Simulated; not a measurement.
# Fe/AlN/Fe: point defects in the barrier, part 3 of 11

The clean Fe/AlN/Fe junction against two with a defect, one in every cell. Both electrodes are Fe bcc(001) sqrt2 x sqrt2; the barrier is AlN rock salt(001) sqrt2 x sqrt2 (non-polar). In the first transport cell, after relaxation, the nearest pair of electrode and barrier is Fe–N at 2.54 Å, at a slant, at the lower face and Fe–N at 2.54 Å, at a slant, at the upper one. The defect repeats every 4.1 Å in its plane, so the defects form a dense ordered sheet. All share a net of side 4.07 Å, which strains the lower electrode by +1.7 % and the barrier by +0.0 %, against typed lattice constants near PBE's. The first steps treat the bulk electrodes alone.

PBE DFT, plane waves, PAW files (the session's first sound run).

So far. Step 3 (Relaxation, 32 atoms): The largest force component on a free atom ends at 0.038 eV/Å. The work functions of the outer faces are 3.82 and 3.82 eV.

### 4. T(E) of the junction, inserted clean, gap between the electrodes 10.35 Å

This step: PBE DFT, plane waves, PAW files; ballistic transmission by layer matching between semi-infinite leads.

System of this step: Fe/AlN/Fe. The cell holds 68 atoms: 52 Fe, 8 N and 8 Al. Cell: a = 4.070 Å, b = 4.070 Å, c = 57.784 Å, α = 90.0°, β = 90.0°, γ = 90.0°. Regions: left electrode, 26 atoms (26 Fe); barrier, 16 atoms (8 N and 8 Al); right electrode, 26 atoms (26 Fe). Vacuum lies along c.

The relaxed core is set between ideal electrode layers (this cell holds 4 atomic planes between the electrodes; where that differs from the relaxed slab, whole periods were copied in or cut out without a new relaxation), which the solver continues as semi-infinite leads. A wide energy window on a coarse mesh (8×8) shows where the Fermi level lies against the barrier's bands; the projected density of states shows how far the metals' states reach in.

The input, input.yaml:

```yaml
crystal:
  lattice:
    - [4.07, 0.0, 0.0]
    - [0.0, 4.07, 0.0]
    - [0.0, 0.0, 57.78447971]
  atoms:
    - { symbol: Fe, position: [0.0, 0.0, 0.1211397945], spin: 2.4 }
    - { symbol: Fe, position: [0.5, 0.5, 0.1211397945], spin: 2.4 }
    - { symbol: Fe, position: [0.5, 0.0, 0.1452372609], spin: 2.4 }
    - { symbol: Fe, position: [0.0, 0.5, 0.1452372609], spin: 2.4 }
    - { symbol: Fe, position: [0.0, 0.0, 0.1693347272], spin: 2.4 }
    - { symbol: Fe, position: [0.5, 0.5, 0.1693347272], spin: 2.4 }
    - { symbol: Fe, position: [0.5, 0.0, 0.1934321935], spin: 2.4 }
    - { symbol: Fe, position: [0.0, 0.5, 0.1934321935], spin: 2.4 }
    - { symbol: Fe, position: [0.0, 0.0, 0.2175296598], spin: 2.4 }
    - { symbol: Fe, position: [0.5, 0.5, 0.2175296598], spin: 2.4 }
    - { symbol: Fe, position: [0.5, 0.0, 0.2416271261], spin: 2.4 }
    - { symbol: Fe, position: [0.0, 0.5, 0.2416271261], spin: 2.4 }
    - { symbol: Fe, position: [0.0, 0.0, 0.2657245924], spin: 2.4 }
    - { symbol: Fe, position: [0.5, 0.5, 0.2657245924], spin: 2.4 }
    - { symbol: Fe, position: [0.5, 0.0, 0.2898220588], spin: 2.4 }
    - { symbol: Fe, position: [0.0, 0.5, 0.2898220588], spin: 2.4 }
    - { symbol: Fe, position: [0.0, 0.0, 0.3139195251], spin: 2.4 }
    - { symbol: Fe, position: [0.5, 0.5, 0.3139195251], spin: 2.4 }
    - { symbol: Fe, position: [0.5, 0.0, 0.3380169914], spin: 2.4 }
    - { symbol: Fe, position: [0.0, 0.5, 0.3380169914], spin: 2.4 }
    - { symbol: Fe, position: [0.0, 0.0, 0.3621144577], spin: 2.4 }
    - { symbol: Fe, position: [0.5, 0.5, 0.3621144577], spin: 2.4 }
    - { symbol: Fe, position: [0.5, 0.0, 0.386211924], spin: 2.4 }
    - { symbol: Fe, position: [0.0, 0.5, 0.386211924], spin: 2.4 }
    - { symbol: Fe, position: [0.0, 0.0, 0.4104685684], spin: 2.4 }
    - { symbol: Fe, position: [0.5, 0.5, 0.4104685684], spin: 2.4 }
    - { symbol: "N", position: [0.25, 0.25, 0.4467490137] }
    - { symbol: "N", position: [0.75, 0.75, 0.4467490137] }
    - { symbol: Al, position: [0.75, 0.25, 0.447278211] }
    - { symbol: Al, position: [0.25, 0.75, 0.447278211] }
    - { symbol: "N", position: [0.75, 0.25, 0.4824180185] }
    - { symbol: "N", position: [0.25, 0.75, 0.4824180185] }
    - { symbol: Al, position: [0.25, 0.25, 0.4823083595] }
    - { symbol: Al, position: [0.75, 0.75, 0.4823083595] }
    - { symbol: "N", position: [0.25, 0.25, 0.5175825116] }
    - { symbol: "N", position: [0.75, 0.75, 0.5175825116] }
    - { symbol: Al, position: [0.75, 0.25, 0.5176921734] }
    - { symbol: Al, position: [0.25, 0.75, 0.5176921734] }
    - { symbol: "N", position: [0.75, 0.25, 0.5532515382] }
    - { symbol: "N", position: [0.25, 0.75, 0.5532515382] }
    - { symbol: Al, position: [0.25, 0.25, 0.5527223239] }
    - { symbol: Al, position: [0.75, 0.75, 0.5527223239] }
    - { symbol: Fe, position: [0.0, 0.5, 0.5895318588], spin: 2.4 }
    - { symbol: Fe, position: [0.5, 0.0, 0.5895318588], spin: 2.4 }
    - { symbol: Fe, position: [0.5, 0.5, 0.613788076], spin: 2.4 }
    - { symbol: Fe, position: [0.0, 0.0, 0.613788076], spin: 2.4 }
    - { symbol: Fe, position: [0.0, 0.5, 0.6378855423], spin: 2.4 }
    - { symbol: Fe, position: [0.5, 0.0, 0.6378855423], spin: 2.4 }
    - { symbol: Fe, position: [0.5, 0.5, 0.6619830086], spin: 2.4 }
    - { symbol: Fe, position: [0.0, 0.0, 0.6619830086], spin: 2.4 }
    - { symbol: Fe, position: [0.0, 0.5, 0.6860804749], spin: 2.4 }
    - { symbol: Fe, position: [0.5, 0.0, 0.6860804749], spin: 2.4 }
    - { symbol: Fe, position: [0.5, 0.5, 0.7101779412], spin: 2.4 }
    - { symbol: Fe, position: [0.0, 0.0, 0.7101779412], spin: 2.4 }
    - { symbol: Fe, position: [0.0, 0.5, 0.7342754076], spin: 2.4 }
    - { symbol: Fe, position: [0.5, 0.0, 0.7342754076], spin: 2.4 }
    - { symbol: Fe, position: [0.5, 0.5, 0.7583728739], spin: 2.4 }
    - { symbol: Fe, position: [0.0, 0.0, 0.7583728739], spin: 2.4 }
    - { symbol: Fe, position: [0.0, 0.5, 0.7824703402], spin: 2.4 }
    - { symbol: Fe, position: [0.5, 0.0, 0.7824703402], spin: 2.4 }
    - { symbol: Fe, position: [0.5, 0.5, 0.8065678065], spin: 2.4 }
    - { symbol: Fe, position: [0.0, 0.0, 0.8065678065], spin: 2.4 }
    - { symbol: Fe, position: [0.0, 0.5, 0.8306652728], spin: 2.4 }
    - { symbol: Fe, position: [0.5, 0.0, 0.8306652728], spin: 2.4 }
    - { symbol: Fe, position: [0.5, 0.5, 0.8547627391], spin: 2.4 }
    - { symbol: Fe, position: [0.0, 0.0, 0.8547627391], spin: 2.4 }
    - { symbol: Fe, position: [0.0, 0.5, 0.8788602055], spin: 2.4 }
    - { symbol: Fe, position: [0.5, 0.0, 0.8788602055], spin: 2.4 }
magnetization:
  spin_polarized: true
kpoints:
  mp_grid: { grid: [8, 8, 1] }
scf:
  occupations: { method: fermi_dirac, width: 0.1 }
  max_iter: 150
hamiltonian:
  xc: pbe
output:
  transmission:
    kmesh: [8, 8]
    e_range: [-2.1, 2.1]
    de: 0.07
    leads: [[10, 12], [54, 56]]
  dos: { projected: true, e_range: [-6, 5], de: 0.05 }
  write_potential: true
  write_density: true
  volumetric_format: npy
```

Launch:

```console
$ dft run input.yaml --threads 8 --pin off --max-ram 40960MiB --backend cuda --events-out ev --progress --plain --runs-dir out --max-vram 78GiB
```

Numbers of over 12 decimals in the logs are rounded to 6 here.

Log:

```text
Warning: the atoms were moved onto the symmetric positions of the space group found under crystal.symmetry.tolerance 1.0e-5 (fractional; no operation is sought that the atoms, as they stand in a round, miss by more than twice it, and no atom is moved by as much as it), and the run uses the moved positions. Before a round's move an operation carried an atom to 2.31e-5 Å from where it should land, the largest such dist [...]
[...]
Crystal: 68 atoms, lattice volume = 957.194 Å³
Basis set: ecut = 420 eV, 18737 PW (Γ)
Bands: 613, of which v1, the nominal top of the filled ones, is band 448 counted from 1 (447 counted from 0)
[...]
SCF 1 converged in 16 iterations: F = -240365.689162 eV  dr2 = 9.91e-8
[...]
SCF converged after 16 iterations
[...]
--- Transmission ---
  basis      : 145 plane waves across, 41 finite elements along
  points     : 21, standing for a mesh of 8 x 8
  on the GPU : 21 up, 21 down of these points
  energies   : 61 from -2.100000 to 2.100000 eV about the Fermi level, 0.070000 eV apart; the leads are filled to 0.000000 eV, and channels, transmission and decay are at 0.000000 eV
  crystal 0  : Fe4, at the sites [10, 12], period 2.7849 Å, over 18.10 Å; its Hamiltonian steps by up to 12.8 meV
    offset         : up to 0.0000 Å between an atom of the period and one for which it stands
    channels       : 4.218750e0 up, 1.843750e0 down
    conductance    : none, the energies end too early or step too widely for 300 K: set another output.transmission.e_range or a lower de, or, where they end at an eighth of basis.ecutwfc, a higher one
[...]
channels       : 4.218750e0 up, 1.843750e0 down
[...]
junction   : crystal 0 to crystal 1, 17.44 to 40.33 Å
    transmission   : 6.382712e-3 up, 2.067475e-3 down
[...]
```

Run time: 1.8 min. Hardware: 1 × NVIDIA GB200 with 8 threads of Arm Neoverse V2, shared host; peak memory 11 GiB; 11 min of CPU time.

Numbers from this step:

- free energy: -240365.6892 eV
- Fermi energy: 12.36 eV
- magnetization: 120.0 μB
- absolute magnetization: 126.9 μB
- level to which the leads are filled: 0 eV from the Fermi level
- transmission at the Fermi level, spin up: 0.006383
- transmission at the Fermi level, spin down: 0.002067
- potential step in the lower lead: 12.8 meV
- potential step in the upper lead: 12.8 meV

Each spin. Transmission, zone mean against energy, zero at the Fermi level:

| energy (eV) | transmission, up | transmission, down |
| --- | --- | --- |
| -2.10 | 0.308 | 0.0243 |
| -2.03 | 0.496 | 0.0403 |
| -1.96 | 0.442 | 0.0807 |
| -1.89 | 0.287 | 0.0901 |
| -1.75 | 0.185 | 0.0772 |
| -1.68 | 0.13 | 0.0536 |
| -1.54 | 0.0690 | 0.0223 |
| -1.47 | 0.115 | 0.0155 |
| -1.40 | 0.0579 | 0.0274 |
| -1.33 | 0.0521 | 0.0360 |
| -1.26 | 0.0927 | 0.0126 |
| -1.19 | 0.0451 | 0.0420 |
| -1.05 | 0.0651 | 0.0261 |
| -0.98 | 0.0454 | 0.0438 |
| -0.84 | 0.0284 | 0.0502 |
| -0.77 | 0.018 | 0.0157 |
| -0.63 | 0.0198 | 0.00518 |
| -0.49 | 0.0168 | 0.00363 |
| -0.42 | 0.0101 | 0.00298 |
| -0.28 | 0.00733 | 0.00279 |
| -0.14 | 0.00831 | 0.00635 |
| -0.07 | 0.00922 | 0.00463 |
| 0.00 | 0.00638 | 0.00207 |
| 0.07 | 0.00506 | 9.5e-4 |
| 0.14 | 0.00470 | 7.3e-4 |
| 0.28 | 0.00421 | 0.00424 |
| 0.42 | 0.00678 | 0.00103 |
| 0.49 | 0.00512 | 0.00119 |
| 0.63 | 0.00577 | 0.00325 |
| 0.77 | 0.00563 | 0.00407 |
| 0.84 | 0.00590 | 0.00584 |
| 0.98 | 0.00589 | 0.00975 |
| 1.05 | 0.00610 | 0.0131 |
| 1.19 | 0.00661 | 0.0186 |
| 1.33 | 0.00728 | 0.0321 |
| 1.40 | 0.00773 | 0.0482 |
| 1.54 | 0.00907 | 0.0669 |
| 1.68 | 0.0103 | 0.0479 |
| 1.75 | 0.0112 | 0.0547 |
| 1.89 | 0.0118 | 0.0366 |
| 1.96 | 0.0125 | 0.0256 |
| 2.10 | 0.0145 | 0.0132 |

Each spin. Open channels, zone mean against energy, zero at the Fermi level:

| energy (eV) | lower lead, up | upper lead, up | lower lead, down | upper lead, down |
| --- | --- | --- | --- | --- |
| -2.10 | 3.47 | 3.47 | 1.11 | 1.11 |
| -1.96 | 2.91 | 2.91 | 1.05 | 1.05 |
| -1.75 | 3.41 | 3.41 | 2.83 | 2.83 |
| -1.61 | 3.09 | 3.09 | 4.33 | 4.33 |
| -1.40 | 4.84 | 4.84 | 4.67 | 4.67 |
| -1.26 | 5.91 | 5.91 | 5.17 | 5.17 |
| -1.12 | 6.20 | 6.20 | 4.80 | 4.80 |
| -0.91 | 5.56 | 5.56 | 5.67 | 5.67 |
| -0.77 | 5.22 | 5.22 | 5.48 | 5.48 |
| -0.56 | 4.84 | 4.84 | 4.36 | 4.36 |
| -0.42 | 4.47 | 4.47 | 2.94 | 2.94 |
| -0.28 | 4.97 | 4.97 | 2.28 | 2.28 |
| -0.07 | 4.03 | 4.03 | 1.91 | 1.91 |
| 0.00 | 4.22 | 4.22 | 1.84 | 1.84 |
| 0.07 | 4.09 | 4.09 | 2.03 | 2.03 |
| 0.28 | 2.27 | 2.27 | 1.78 | 1.78 |
| 0.42 | 2.23 | 2.23 | 2.12 | 2.12 |
| 0.56 | 2.30 | 2.30 | 2.56 | 2.56 |
| 0.77 | 2.17 | 2.17 | 3.81 | 3.81 |
| 0.91 | 2.30 | 2.30 | 4.19 | 4.19 |
| 1.12 | 2.36 | 2.36 | 5.19 | 5.19 |
| 1.26 | 2.48 | 2.48 | 6 | 6 |
| 1.40 | 2.48 | 2.48 | 6.22 | 6.22 |
| 1.61 | 2.61 | 2.61 | 4.92 | 4.92 |
| 1.75 | 2.61 | 2.61 | 4.80 | 4.80 |
| 1.96 | 2.42 | 2.42 | 6.28 | 6.28 |
| 2.10 | 2.55 | 2.55 | 4.38 | 4.38 |

Transmission over k1 and k2. At 0.0000 eV from the Fermi level, spin up.

Ten even steps from '0' (0.0000) to '9' (0.0674):
```
00000000
00100010
00005000
00059500
00005000
00100010
00000000
00000000
```
Columns: k1 (b1) from -0.5 to 0.375; rows upwards: k2 (b2) from -0.5 to 0.375.

Transmission over k1 and k2. At 0.0000 eV from the Fermi level, spin dn.

log10 of the mean of each cell. Values, 8 rows by 8 columns:
```
-2.5 -6.1 -5.1 -4.5 -2.9 -2.0 -4.5 -5.4
-3.9 -5.1 -5.8 -4.6 -4.3 -4.0 -7.1 -4.5
-2.6 -4.5 -4.6 -4.2 -1.9 -3.8 -4.0 -2.0
-3.5 -2.9 -4.3 -1.9 -2.0 -1.9 -4.3 -2.9
-2.6 -2.0 -4.0 -3.8 -1.9 -4.2 -4.6 -4.5
-3.9 -4.5 -7.1 -4.0 -4.3 -4.6 -5.8 -5.1
-2.5 -5.4 -4.5 -2.0 -2.9 -4.5 -5.1 -6.1
-2.5 -2.5 -3.9 -2.6 -3.5 -2.6 -3.9 -2.5
```
Columns: k1 (b1) from -0.5 to 0.375; rows upwards: k2 (b2) from -0.5 to 0.375.

Projected DOS an atom over height of the atomic layer and energy from the Fermi level. Layers: Fe2 Fe2 Fe2 Fe2 Fe2 Fe2 Fe2 Fe2 Fe2 Fe2 Fe2 Fe2 Fe2 Al2N2 Al2N2 Al2N2 Al2N2 Fe2 Fe2 Fe2 Fe2 Fe2 Fe2 Fe2 Fe2 Fe2 Fe2 Fe2 Fe2 Fe2; projections on atoms miss part of the total, and the computed bands can run out at the top of the range; a column is the mean of 2 neighbouring layers, the last of those left over.

Values in states/eV, 22 rows by 15 columns, each cell a mean:
```
0.14 0.13 0.13 0.12 0.12 0.12 0.16 0.19 0.16 0.12 0.12 0.12 0.13 0.13 0.14
0.16 0.16 0.15 0.15 0.15 0.15 0.15 0.13 0.15 0.15 0.15 0.15 0.15 0.16 0.16
0.18 0.19 0.19 0.19 0.19 0.19 0.16 0.06 0.16 0.19 0.19 0.19 0.19 0.19 0.18
0.25 0.26 0.25 0.25 0.25 0.26 0.20 0.03 0.20 0.26 0.25 0.25 0.25 0.26 0.25
0.27 0.29 0.27 0.27 0.28 0.29 0.20 0.02 0.20 0.29 0.28 0.27 0.27 0.29 0.27
0.77 0.98 0.96 0.98 0.93 1.03 0.40 0.02 0.40 1.03 0.93 0.98 0.96 0.98 0.77
1.64 2.08 2.19 2.12 2.16 2.09 1.02 0.03 1.02 2.09 2.16 2.12 2.19 2.08 1.64
1.56 1.27 1.19 1.22 1.23 1.17 0.68 0.02 0.68 1.17 1.23 1.22 1.19 1.27 1.56
0.84 0.65 0.75 0.74 0.72 0.62 0.51 0.01 0.51 0.62 0.72 0.74 0.75 0.65 0.84
1.25 0.66 0.67 0.71 0.68 0.62 0.45 0.01 0.45 0.62 0.68 0.71 0.67 0.66 1.25
1.08 1.17 1.14 1.11 1.16 1.35 0.84 0.01 0.84 1.35 1.16 1.11 1.14 1.17 1.08
1.81 2.58 2.78 2.75 2.80 2.62 1.11 0.02 1.11 2.62 2.80 2.75 2.78 2.58 1.81
2.88 3.13 2.86 2.85 2.85 2.94 1.33 0.04 1.33 2.94 2.85 2.85 2.86 3.13 2.88
1.96 1.32 1.39 1.38 1.34 1.31 1.11 0.12 1.11 1.31 1.34 1.38 1.39 1.32 1.96
1.69 1.34 1.27 1.29 1.35 1.36 1.13 0.24 1.13 1.36 1.35 1.29 1.27 1.34 1.69
1.85 1.62 1.72 1.67 1.69 1.56 1.01 0.56 1.01 1.56 1.69 1.67 1.72 1.62 1.85
1.52 1.54 1.51 1.48 1.51 1.55 0.97 0.56 0.97 1.55 1.51 1.48 1.51 1.54 1.52
1.10 0.76 0.75 0.77 0.79 0.84 0.69 0.62 0.69 0.84 0.79 0.77 0.75 0.76 1.10
0.93 0.98 0.96 0.97 0.97 0.91 0.48 0.54 0.48 0.91 0.97 0.97 0.96 0.98 0.93
0.39 0.56 0.52 0.53 0.52 0.44 0.35 0.42 0.35 0.44 0.52 0.53 0.52 0.56 0.39
0.21 0.23 0.21 0.22 0.22 0.22 0.32 0.38 0.32 0.22 0.22 0.22 0.21 0.23 0.21
0.14 0.16 0.17 0.17 0.16 0.15 0.23 0.30 0.23 0.15 0.16 0.17 0.17 0.16 0.14
```
Columns: height of the atomic layer (Å) from 7.7 to 50.1 (not evenly spaced); rows upwards: energy from the Fermi level (eV) from -6 to 5.

At the Fermi level the transmission is 0.0064 (up) and 0.0021 (down), as a zone mean for one spin on this coarse mesh. At the Fermi level the layers of this cell's barrier hold from 0.0093 to 0.06 states an eV and atom. In the worse lead the potential repeats within 13 meV, which the program lets pass.

(Part 3 of 11 ends here.)

[Logs are printed without paths, hosts, clocks, repeated set-up lines and the standing remarks that a program may print on its own settings, such as how far it seeks lower states.]

[Hosts, paths, dates, database ids (printed as entryN), source tags and the programs' standing remarks are cut or masked in the printed files.]
